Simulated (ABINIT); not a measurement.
# Calculated records

```cif
data_beh2
_symmetry_space_group_name_H-M 'P-3m1'
_symmetry_Int_Tables_number 164
_cell_length_a 2.2677
_cell_length_b 2.2677
_cell_length_c 3.9253
_cell_angle_alpha 90.000
_cell_angle_beta 90.000
_cell_angle_gamma 120.000
_cell_volume 17.48
loop_
_atom_site_label
_atom_site_type_symbol
_atom_site_symmetry_multiplicity
_atom_site_Wyckoff_symbol
_atom_site_fract_x
_atom_site_fract_y
_atom_site_fract_z
_atom_site_occupancy
Be1 Be 1 a 0.00000 0.00000 0.00000 1
H1 H 2 d 0.33333 0.66667 0.22284 1
_calc_subject 'BeH2 (P-3m1): third-order response'
_calc_method 'DFT LDA, scalar-relativistic, plane waves, HGH norm-conserving pseudopotentials'
_calc_program 'ABINIT 10.8.3'
_calc_settings_of_one_run 'cutoff 40 Ha, 9×9×4 k-mesh, nonlocal form Legendre, fixed occupations, q point (0, 0, 0), field response on, Raman on, tolvrs 1.00e-10'
_calc_notes 'The structure was built from a prototype and need not be the compound’s stable phase. The program’s warnings: Pseudopotential file pspxc: 1, not equal TO input ixc: 7 
 and input ival=0 not equal disk file ival=2
. The base run prints -0.98 GPa, mostly the error of a finite basis; the relaxation, with a smoothed and higher cutoff, had brought the cell to rest. These are harmonic frequencies at zero temperature: anharmonic shifts and linewidths and thermal expansion are left out.'
_calc_space_group_after_relaxation 'P-3m1'
_calc_volume_per_atom '5.83 Å³'
_calc_highest_optical_zone_centre_mode_no_lo_to_term '1377 cm⁻¹'
_calc_lowest_optical_zone_centre_mode '707.4 cm⁻¹'
_calc_highest_mode_moved_by_the_lo_to_term '1359 cm⁻¹'
_calc_mean_high_frequency_dielectric_constant '5.81'
_calc_largest_born_charge_in_size_third_of_the_trace '1.67 e'
_calc_mean_static_dielectric_constant '17.0'
_calc_imaginary_optical_modes_at_the_zone_centre_no_q_mesh_in_this_session 'none'
```

Measured cost of this study's runs, whether or not they are used above (ABINIT, LDA, BeH2, 3 atoms, k-mesh 9×9×4), on shared hosts:

| run | cutoff | hardware | runs | wall time |
| --- | --- | --- | --- | --- |
| single point | 40 Ha | 2 MPI ranks of AMD EPYC (Zen 3) | 2 | 6 to 17 s each |
| relax cell and atoms | 40 Ha | 2 MPI ranks of AMD EPYC (Zen 3) | 2 | 17 s to 5.8 min each |
| relax cell and atoms | 49 Ha | 2 MPI ranks of AMD EPYC (Zen 3) | 1 | 32 s |
| non-self-consistent bands | 40 Ha | 2 MPI ranks of AMD EPYC (Zen 3) | 1 | 7.1 s |
| zone-centre linear response | 40 Ha | 2 MPI ranks of AMD EPYC (Zen 3) | 1 | 2.7 min |
| zone-centre analysis | 40 Ha | 1 thread of AMD EPYC (Zen 3) | 1 | 1.6 s |

Each time is that of one step. Some steps read the files of earlier runs, which need not all be listed here.

[Host names and launcher messages were left out of these logs when they were recorded.]

[Logs are printed without paths, hosts, clocks, repeated set-up lines and the standing remarks that a program may print on its own settings, such as how far it seeks lower states.]

[Hosts, paths, dates, database ids (printed as entryN), source tags and the programs' standing remarks are cut or masked in the printed files.]
